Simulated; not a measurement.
# Calculated records

```xyz
25
Lattice="2.556 0.000 0.000 -1.278 2.214 0.000 0.000 0.000 64.660" Properties=species:S:1:pos:R:3 subject="Cu(111) / 4.5 Å vacuum / Ni(111) under bias" method="plane-wave DFT, LDA, PAW files, collinear spin; density and current solved under bias between two reservoirs (Landauer), atoms on ideal sites; PAW set soft_1 (and 1 further level or step)" program="unnamed code" settings_of_one_run="cutoff 420 eV, 9×9×1 k-mesh, Fermi-Dirac occupations, smearing width 0.1 eV, left face Cu(111), right face Ni(111), gap 4.5 A, plane to plane, PAW set soft 1, starting moments on Ni, summing to 13 μB" cost="1 run, 65 min in all on 4 threads of Arm Neoverse V2, shared host (the runs of this entry)" notes="The run is spin-polarised, with a total moment of 7.58 μB a cell (absolute 8.42). The program’s warnings: stability check not made and xc potential rough in thin density. On every other k-point the current differs by up to 9.8 % (at -0.3 V), a sign, though no proof, that the mesh serves. One magnetic start was tried, and the two spins conduct in parallel without mixing." conductance_at_0_v="9.6e13 S/m²" current_density_at_minus_0p6_v="-5.63e13 A/m²" current_density_at_minus_0p3_v="-2.80e13 A/m²" current_density_at_0p3_v="2.92e13 A/m²" current_density_at_0p6_v="5.90e13 A/m²" voltage_drop_at_0p6_v="0.567 V"
Cu    0.000    0.000    7.000
Cu    0.000    1.476    9.087
Cu    1.278    0.738   11.174
Cu    0.000    0.000   13.261
Cu    0.000    1.476   15.348
Cu    1.278    0.738   17.435
Cu    0.000    0.000   19.523
Cu    0.000    1.476   21.610
Cu    1.278    0.738   23.697
Cu    0.000    0.000   25.784
Cu    0.000    1.476   27.871
Cu    1.278    0.738   29.958
Ni    0.000    1.476   34.458
Ni    1.278    0.738   36.392
Ni    0.000    0.000   38.325
Ni    0.000    1.476   40.259
Ni    1.278    0.738   42.192
Ni    0.000    0.000   44.125
Ni    0.000    1.476   46.059
Ni    1.278    0.738   47.992
Ni    0.000    0.000   49.926
Ni    0.000    1.476   51.859
Ni    1.278    0.738   53.793
Ni    0.000    0.000   55.726
Ni    0.000    1.476   57.660
```

[Logs are printed without paths, hosts, clocks, repeated set-up lines and the standing remarks that a program may print on its own settings, such as how far it seeks lower states.]

[Hosts, paths, dates, database ids (printed as entryN), source tags and the programs' standing remarks are cut or masked in the printed files.]
